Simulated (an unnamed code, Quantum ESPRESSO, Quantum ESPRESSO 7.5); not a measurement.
**1T-SnI2, 1 layer: simulated STM images**

What would a tunnelling microscope show on 1T-SnI2, 1 layer at either bias?

Calculated with Quantum ESPRESSO 7.5; plane-wave DFT, PBE, GBRV ultrasoft pseudopotentials (geometry and cross-check by the unnamed code with PAW datasets; geometry under PBE).

## 1. Set-up

The cell holds 3 atoms: 2 I and 1 Sn. Its edges and angles: a = 4.590 Å, b = 4.590 Å, c = 17.789 Å, α = 90.0°, β = 90.0°, γ = 120.0°. It derives from SnI2. Vacuum lies along c.

This sheet is a model structure: its symmetry is held, and its stability is not tested here.

## 2. Relaxation with the unnamed code

The geometry comes first, from a plane-wave PAW code, so that the later runs on this slab share one structure.

The input, input.yaml:

```yaml
crystal:
  lattice:
    - [4.59, 0.0, 0.0]
    - [-2.295, 3.9750566034, 0.0]
    - [0.0, 0.0, 17.788854382]
  atoms:
    - { symbol: I, position: [0.6666666667, 0.3333333333, 0.449719798] }
    - { symbol: Sn, position: [0.0, 0.0, 0.5] }
    - { symbol: I, position: [0.3333333333, 0.6666666667, 0.550280202] }
kpoints:
  mp_grid: { grid: [6, 6, 1] }
hamiltonian:
  xc: pbe
scf:
  occupations: { method: fermi_dirac, width: 0.05 }
  convergence: { dr2_threshold: 1.0e-08 }
relax:
  f_tol: 0.02
output:
  write_potential: true
  write_density: true
  volumetric_format: npy
```

On the command line:

```sh
> dft run input.yaml --threads 2 --pin off --max-ram 4096MiB --backend cpu --events-out ev --progress --plain --runs-dir out
```

Numbers of over 12 decimals in the logs are rounded to 6 here.

Log:

```text
Engine: dft, aarch64-unknown-linux-gnu
Pseudopotentials: kind: paw
Pseudopotential: I, paw, valence charge 17, recommended cutoff 420 eV (normal), I.paw
Pseudopotential: Sn, paw, valence charge 14, recommended cutoff 420 eV (normal), Sn.paw
Functional definition: PBE
  parameter kappa = 0.804
  parameter beta = 0.066725
  exchange = pbe_x(kappa = kappa, mu = beta*pi^2/3)
  correlation = pbe_c(beta = beta)
Crystal: 3 atoms, lattice volume = 324.567 Å³
Basis set: ecut = 420 eV, 6365 PW (Γ), exchange–correlation on 64×64×240 points (8 copies of the dense FFT grid, shifted against one another)
Bands: 29, of which v1, the nominal top of the filled ones, is band 24 counted from 1 (23 counted from 0)
Symmetry: 12 space group operations
Space group: P-3m1 (ITA 164), of the structure as read, at distance tolerance 6.9e-5 Å
k-points: 7 of 36
Non-local potential: I, projectors of the file, l = 0: 2, l = 1: 2, l = 2: 2, l = 3: 2
Non-local potential: Sn, projectors of the file, l = 0: 2, l = 1: 2, l = 2: 2, l = 3: 2
PAW form: soft (Blöchl's): semilocal exchange-correlation on the pseudo side does not see the compensation charge
PAW one-centre angular grid: I, 590 points (default); XC on 64 Gauss nodes
PAW one-centre angular grid: Sn, 590 points (default); XC on 64 Gauss nodes
Initial density: superposition of atomic densities (neutral atoms: chi_scale 0, normalization atom), corrected by the library's trained network
Initial wavefunctions: pseudopotential atomic-orbital guess
Functional: x = pbe(κ = 0.804, μ = 0.219515), c = pbe(β = 0.066725)
SCF iter   1: F=—  HF=-21047.907363 eV  |F-HF|=—  |Δ(HF+E_count)|=         —  Δρ=1.60e-3  dr2=6.40e-3  ethr=1.77e-3  ⟨swp⟩=9.7  Hψ=1155  notcnv=0
preconditioner: auto → Resta (q_TF=auto, 1.984 Å⁻¹)  ε∞=1.8  [insulator: Δε(μ)=0.961 eV  Ē_g=9.859 eV  σ=0.050 eV  W_gap=1.00  n_scr=52 (ndim 8)  ℏωp=8.7 eV  f_vac=0.696  D(μ)=0.00/eV (n_scr^D=0)  ε∞_Penn≈1.8  vacuum switching on, ρ_ref=7.0e-3 e/Å³]
SCF iter   2: F=—  HF=-21047.907941 eV  |F-HF|=—  |Δ(HF+E_count)|=   5.78e-4  Δρ=8.79e-4  dr2=1.77e-3  ethr=1.33e-5  ⟨swp⟩=2.0  Hψ=460  notcnv=0  defer=2
SCF iter   3: F=—  HF=-21047.909400 eV  |F-HF|=—  |Δ(HF+E_count)|=   1.46e-3  Δρ=2.90e-4  dr2=3.69e-4  ethr=3.69e-6  ⟨swp⟩=2.9  Hψ=393  notcnv=0  defer=2
SCF iter   4: F=—  HF=-21047.909467 eV  |F-HF|=—  |Δ(HF+E_count)|=   6.72e-5  Δρ=8.99e-5  dr2=2.01e-5  ethr=7.69e-7  ⟨swp⟩=3.4  Hψ=460  notcnv=0  defer=2
SCF iter   5: F=—  HF=-21047.909464 eV  |F-HF|=—  |Δ(HF+E_count)|=   3.10e-6  Δρ=3.45e-5  dr2=4.32e-6  ethr=4.18e-8  ⟨swp⟩=2.0  Hψ=369  notcnv=0  defer=2
SCF iter   6: F=—  HF=-21047.909504 eV  |F-HF|=—  |Δ(HF+E_count)|=   4.04e-5  Δρ=1.00e-5  dr2=5.27e-7  ethr=8.99e-9  ⟨swp⟩=2.0  Hψ=370  notcnv=0  defer=2
SCF iter   7: F=—  HF=-21047.909504 eV  |F-HF|=—  |Δ(HF+E_count)|=   1.86e-7  Δρ=3.47e-6  dr2=5.66e-8  ethr=1.10e-9  ⟨swp⟩=2.9  Hψ=376  notcnv=0  defer=2
SCF iter   8: F=-21047.909504 eV  HF=-21047.909504 eV  |F-HF|=3.38e-9  |Δ(HF+E_count)|=   2.27e-8  Δρ=8.85e-7  dr2=4.09e-9  ethr=2.08e-11  ⟨swp⟩=10.3  Hψ=1339  notcnv=0
SCF 1 converged in 8 iterations: F = -21047.909504 eV  dr2 = 4.09e-9
  greatest PAW one-centre occupation: 0.999 electrons in one spin orbital (limit 2), on the I atom at site 2 (counted from 0), in its partial waves of l = 2
relax step   1: F+E_penalty+E_count = -21047.90950405 eV  Δ(F+E_penalty+E_count) = +0.000e0 eV  max|allowed force component| = 4.209e0 eV/Å  Δτ_max = 0.0000 Å  (8 SCF iters, accepted)
Initial density: handed on by an earlier stage of this run
Initial wavefunctions: those handed on with the density
iter 1 solved again at ethr=6.49e-5 eV; its pass at ethr=3.10e-3 eV (dr2=3.12e-2 eV) is discarded
SCF iter   1: F=—  HF=-21049.377895 eV  |F-HF|=—  |Δ(HF+E_count)|=         —  Δρ=2.03e-3  dr2=3.01e-2  ethr=6.49e-5  ⟨swp⟩=2.0  Hψ=1106  notcnv=0  defer=2
preconditioner: auto → Resta (q_TF=auto, 1.984 Å⁻¹)  ε∞=1.8  [insulator: Δε(μ)=1.112 eV  Ē_g=9.677 eV  σ=0.050 eV  W_gap=1.00  n_scr=52 (ndim 8)  ℏωp=8.7 eV  f_vac=0.682  D(μ)=0.00/eV (n_scr^D=0)  ε∞_Penn≈1.8  vacuum switching on, ρ_ref=6.8e-3 e/Å³]
SCF iter   2: F=—  HF=-21049.369955 eV  |F-HF|=—  |Δ(HF+E_count)|=   7.94e-3  Δρ=9.23e-4  dr2=1.83e-3  ethr=6.27e-5  ⟨swp⟩=2.6  Hψ=284  notcnv=0  defer=2
SCF iter   3: F=—  HF=-21049.369900 eV  |F-HF|=—  |Δ(HF+E_count)|=   5.55e-5  Δρ=3.33e-4  dr2=2.39e-4  ethr=3.81e-6  ⟨swp⟩=2.4  Hψ=325  notcnv=0  defer=2
SCF iter   4: F=—  HF=-21049.369982 eV  |F-HF|=—  |Δ(HF+E_count)|=   8.21e-5  Δρ=7.44e-5  dr2=9.08e-6  ethr=4.98e-7  ⟨swp⟩=2.3  Hψ=353  notcnv=0  defer=2
SCF iter   5: F=—  HF=-21049.370043 eV  |F-HF|=—  |Δ(HF+E_count)|=   6.17e-5  Δρ=1.88e-5  dr2=1.49e-6  ethr=1.89e-8  ⟨swp⟩=2.0  Hψ=366  notcnv=0  defer=3
SCF iter   6: F=—  HF=-21049.370044 eV  |F-HF|=—  |Δ(HF+E_count)|=   6.87e-8  Δρ=4.77e-6  dr2=4.91e-8  ethr=3.10e-9  ⟨swp⟩=3.0  Hψ=466  notcnv=0  defer=3
SCF iter   7: F=—  HF=-21049.370044 eV  |F-HF|=—  |Δ(HF+E_count)|=   5.80e-8  Δρ=2.45e-6  dr2=1.09e-8  ethr=2.08e-11  ⟨swp⟩=9.9  Hψ=1321  notcnv=0
SCF iter   8: F=-21049.370044 eV  HF=-21049.370044 eV  |F-HF|=5.02e-10  |Δ(HF+E_count)|=   1.16e-9  Δρ=2.09e-7  dr2=1.89e-10  ethr=2.08e-11  ⟨swp⟩=8.9  Hψ=1171  notcnv=0
SCF 2 converged in 8 iterations: F = -21049.370044 eV  dr2 = 1.89e-10
relax step   2: F+E_penalty+E_count = -21049.37004356 eV  Δ(F+E_penalty+E_count) = -1.461e0 eV  max|allowed force component| = 3.258e0 eV/Å  Δτ_max = 0.1950 Å  (8 SCF iters, accepted)
SCF iter   1: F=—  HF=-21050.449475 eV  |F-HF|=—  |Δ(HF+E_count)|=         —  Δρ=2.06e-3  dr2=1.96e-2  ethr=6.27e-4  ⟨swp⟩=7.9  Hψ=808  notcnv=0  defer=3
preconditioner: auto → Resta (q_TF=auto, 1.984 Å⁻¹)  ε∞=1.9  [insulator: Δε(μ)=0.878 eV  Ē_g=9.484 eV  σ=0.050 eV  W_gap=1.00  n_scr=52 (ndim 8)  ℏωp=8.7 eV  f_vac=0.663  D(μ)=0.00/eV (n_scr^D=0)  ε∞_Penn≈1.9  vacuum switching on, ρ_ref=6.5e-3 e/Å³]
SCF iter   2: F=—  HF=-21050.445898 eV  |F-HF|=—  |Δ(HF+E_count)|=   3.58e-3  Δρ=1.00e-3  dr2=1.52e-3  ethr=4.09e-5  ⟨swp⟩=2.4  Hψ=327  notcnv=0  defer=4
SCF iter   3: F=—  HF=-21050.445986 eV  |F-HF|=—  |Δ(HF+E_count)|=   8.82e-5  Δρ=3.57e-4  dr2=2.22e-4  ethr=3.17e-6  ⟨swp⟩=2.9  Hψ=381  notcnv=0  defer=4
SCF iter   4: F=—  HF=-21050.446057 eV  |F-HF|=—  |Δ(HF+E_count)|=   7.07e-5  Δρ=6.15e-5  dr2=7.47e-6  ethr=4.62e-7  ⟨swp⟩=2.0  Hψ=261  notcnv=0  defer=4
SCF iter   5: F=—  HF=-21050.446117 eV  |F-HF|=—  |Δ(HF+E_count)|=   5.96e-5  Δρ=1.54e-5  dr2=4.78e-7  ethr=1.56e-8  ⟨swp⟩=3.0  Hψ=376  notcnv=0  defer=4
SCF iter   6: F=—  HF=-21050.446117 eV  |F-HF|=—  |Δ(HF+E_count)|=   2.32e-7  Δρ=2.61e-6  dr2=1.88e-8  ethr=9.96e-10  ⟨swp⟩=3.0  Hψ=401  notcnv=0  defer=4
SCF iter   7: F=-21050.446117 eV  HF=-21050.446117 eV  |F-HF|=3.36e-9  |Δ(HF+E_count)|=   2.65e-8  Δρ=6.68e-7  dr2=1.50e-9  ethr=2.08e-11  ⟨swp⟩=9.1  Hψ=1264  notcnv=0
SCF 3 converged in 7 iterations: F = -21050.446117 eV  dr2 = 1.50e-9
relax step   3: F+E_penalty+E_count = -21050.44611707 eV  Δ(F+E_penalty+E_count) = -1.076e0 eV  max|allowed force component| = 2.270e0 eV/Å  Δτ_max = 0.1950 Å  (7 SCF iters, accepted)
[...]
relax step   4: F+E_penalty+E_count = -21051.15247854 eV  Δ(F+E_penalty+E_count) = -7.064e-1 eV  max|allowed force component| = 1.370e0 eV/Å  Δτ_max = 0.1950 Å  (7 SCF iters, accepted)
[...]
relax step   5: F+E_penalty+E_count = -21051.53397007 eV  Δ(F+E_penalty+E_count) = -3.815e-1 eV  max|allowed force component| = 5.573e-1 eV/Å  Δτ_max = 0.2000 Å  (7 SCF iters, accepted)
[...]
relax step   6: F+E_penalty+E_count = -21051.61428138 eV  Δ(F+E_penalty+E_count) = -8.031e-2 eV  max|allowed force component| = 1.352e-1 eV/Å  Δτ_max = 0.2000 Å  (8 SCF iters, accepted)
SCF iter   1: F=—  HF=-21051.620423 eV  |F-HF|=—  |Δ(HF+E_count)|=         —  Δρ=6.50e-4  dr2=2.41e-3  ethr=6.05e-5  ⟨swp⟩=4.9  Hψ=481  notcnv=0  defer=6
preconditioner: auto → Resta (q_TF=auto, 1.984 Å⁻¹)  ε∞=2.0  [insulator: Δε(μ)=2.057 eV  Ē_g=8.709 eV  σ=0.050 eV  W_gap=1.00  n_scr=52 (ndim 8)  ℏωp=8.7 eV  f_vac=0.608  D(μ)=0.00/eV (n_scr^D=0)  ε∞_Penn≈2.0  vacuum switching on, ρ_ref=5.5e-3 e/Å³]
SCF iter   2: F=—  HF=-21051.619888 eV  |F-HF|=—  |Δ(HF+E_count)|=   5.35e-4  Δρ=2.83e-4  dr2=1.73e-4  ethr=5.02e-6  ⟨swp⟩=2.0  Hψ=286  notcnv=0  defer=6
SCF iter   3: F=—  HF=-21051.619865 eV  |F-HF|=—  |Δ(HF+E_count)|=   2.26e-5  Δρ=1.43e-4  dr2=3.79e-5  ethr=3.61e-7  ⟨swp⟩=2.0  Hψ=259  notcnv=0  defer=6
SCF iter   4: F=—  HF=-21051.619874 eV  |F-HF|=—  |Δ(HF+E_count)|=   8.23e-6  Δρ=1.59e-5  dr2=8.34e-7  ethr=7.90e-8  ⟨swp⟩=2.0  Hψ=248  notcnv=0  defer=6
SCF iter   5: F=—  HF=-21051.619914 eV  |F-HF|=—  |Δ(HF+E_count)|=   4.04e-5  Δρ=4.42e-6  dr2=6.11e-8  ethr=1.74e-9  ⟨swp⟩=2.0  Hψ=295  notcnv=0  defer=6
SCF iter   6: F=-21051.619914 eV  HF=-21051.619914 eV  |F-HF|=1.91e-9  |Δ(HF+E_count)|=   9.54e-8  Δρ=7.96e-7  dr2=2.12e-9  ethr=2.08e-11  ⟨swp⟩=9.0  Hψ=1247  notcnv=0
SCF 7 converged in 6 iterations: F = -21051.619914 eV  dr2 = 2.12e-9
relax step   7: F+E_penalty+E_count = -21051.61991422 eV  Δ(F+E_penalty+E_count) = -5.633e-3 eV  max|allowed force component| = 1.719e-2 eV/Å  Δτ_max = 0.0368 Å  (6 SCF iters, accepted)
NSCF: frozen V_eff on 7 k-points
the band table was solved once a step of the walk had ended and its energy, with any forces and stress, was formed, with the checks that follow a solve (1250 applications of the Hamiltonian). They found nothing against the state; the energy, forces and stress were not computed again (output.eigenvalues in the input reference)
WARN: The output density's exchange-correlation potential varies sharply where the density is thin. Do not read a vacuum level from v_tot or v_xc, or from such a field of the output density. On a cell that repeats whose density bears no net charge and no dipole along the vacuum's axis use v_es (v_loc + v_h of the components); under efield.dipole_correction with no amplitude use v_es + v_field, which holds any externa [...]
SCF converged after 6 iterations
Free energy (F): -21051.619914 eV
Harris-Foulkes:  -21051.619914 eV  (|F-HF|=1.91e-9)
Internal energy: -21051.619914 eV  (E = F + TS)
E sigma→0 (E₀):  -21051.619914 eV
Fermi energy:    -0.760238 eV
--- Per-component energies (eV) ---
  E_band       = -1252.319199
  E_kinetic    = 560.063797
  E_local      = -20942.571592  (includes V_loc(G=0)·N_el)
  E_nonlocal   = -215.232869
  E_hartree    = 10438.299809
  E_xc         = -638.420547
  E_vxc        = -352.081338  (∫ρ·V_xc dr)
  E_paw        = -13763.146754  (= ΣΔE_a)
  E_vpaw       = -1179.100304  (= ΣTr[D̂ρ^β])
  E_aug_tail   = -0.000019  (compensation charges beyond the density's cutoff)
  E_ewald      = 3509.388260
  E_smearing   = -0.000000  (= −TS)
  E_closure    = -0.000000  (closes the sum)
  Σ components = -21051.619914   (vs F -21051.619914, Δ=0.00e0)
--- Forces (eV/Å), atoms counted from 1 ---
  atom   1  I      0.00000000     0.00000000     0.01719454
  atom   2  Sn    -0.00000000     0.00000000     0.00000000
  atom   3  I      0.00000000    -0.00000000    -0.01719454
  max |Σ_I F_I| component: 3.47e-18 eV/Å
--- Band table (eV; the first three rows and the last of 7) ---
  k-point 0: bands = [... 20 lower, -2.9715, -2.7962, -2.7962, -2.2240, 0.2121, 1.0822, 1.0822, 3.5434, ... 1 higher]
  k-point 1: bands = [... 20 lower, -3.2977, -3.0892, -2.7431, -1.8647, 0.6959, 1.2626, 1.3249, 3.8758, ... 1 higher]
  k-point 2: bands = [... 20 lower, -3.6958, -3.0231, -2.8277, -2.1531, 0.9531, 1.6672, 1.9342, 3.6816, ... 1 higher]
  k-point 6: bands = [... 20 lower, -4.3219, -3.0804, -3.0804, -1.9306, 1.7058, 1.7058, 2.1733, 4.9586, ... 1 higher]
--- Relaxed structure (7 steps of the walk, 7 accepted, 0 SCFs on fresh bases) ---
  F+E_penalty+E_count = -21051.61991422 eV   max|allowed force component| = 1.719e-2 eV/Å
  atoms:
    - { symbol: I, position: [0.666667, 0.333333, 0.396415] }
    - { symbol: Sn, position: [0, 0, 0.5] }
    - { symbol: I, position: [0.333333, 0.666667, 0.603585] }
```

Wall time 27 s (2 threads of Arm Neoverse N1, shared host); peak memory 0.53 GiB.

The steps of the relaxation:

| step | energy less that of the first step (eV) | largest force component (eV/Å) |
| --- | --- | --- |
| 1 | 0.0000 | 4.2085 |
| 2 | -1.4605 | 3.2580 |
| 3 | -2.5366 | 2.2700 |
| 4 | -3.2430 | 1.3695 |
| 5 | -3.6245 | 0.5573 |
| 6 | -3.7048 | 0.1352 |
| 7 | -3.7104 | 0.0172 |

The atoms that moved most (Å):

| atom | dx | dy | dz | length |
| --- | --- | --- | --- | --- |
| I3 | 0.000 | 0.000 | 0.948 | 0.948 |
| I1 | 0.000 | 0.000 | -0.948 | 0.948 |

The relaxed structure:

```xyz
3
Lattice="4.5900 0.0000 0.0000 -2.2950 3.9751 0.0000 0.0000 0.0000 17.7889" Properties=species:S:1:pos:R:3
I     2.2950    1.3250    7.0518
Sn    0.0000    0.0000    8.8944
I     0.0000    2.6500   10.7371
```

The relaxation lowers the energy by 1237 meV an atom.

Numbers from this step:

| Property | Result |
| --- | --- |
| free energy | -21051.6199 eV |
| Fermi energy | -0.7602 eV |
| gap by band count | 2.069 eV |
| symmetry operations | 12 |

(Part 1 of 4 ends here.)

[Logs are printed without paths, hosts, clocks, repeated set-up lines and the standing remarks that a program may print on its own settings, such as how far it seeks lower states.]

[Hosts, paths, dates, database ids (printed as entryN), source tags and the programs' standing remarks are cut or masked in the printed files.]

[Maps of the electrostatic potential energy from the unnamed code leave out the sawtooth potential of an applied field or a dipole correction, so their vacuum need not be flat; planar profiles and work functions include it.]
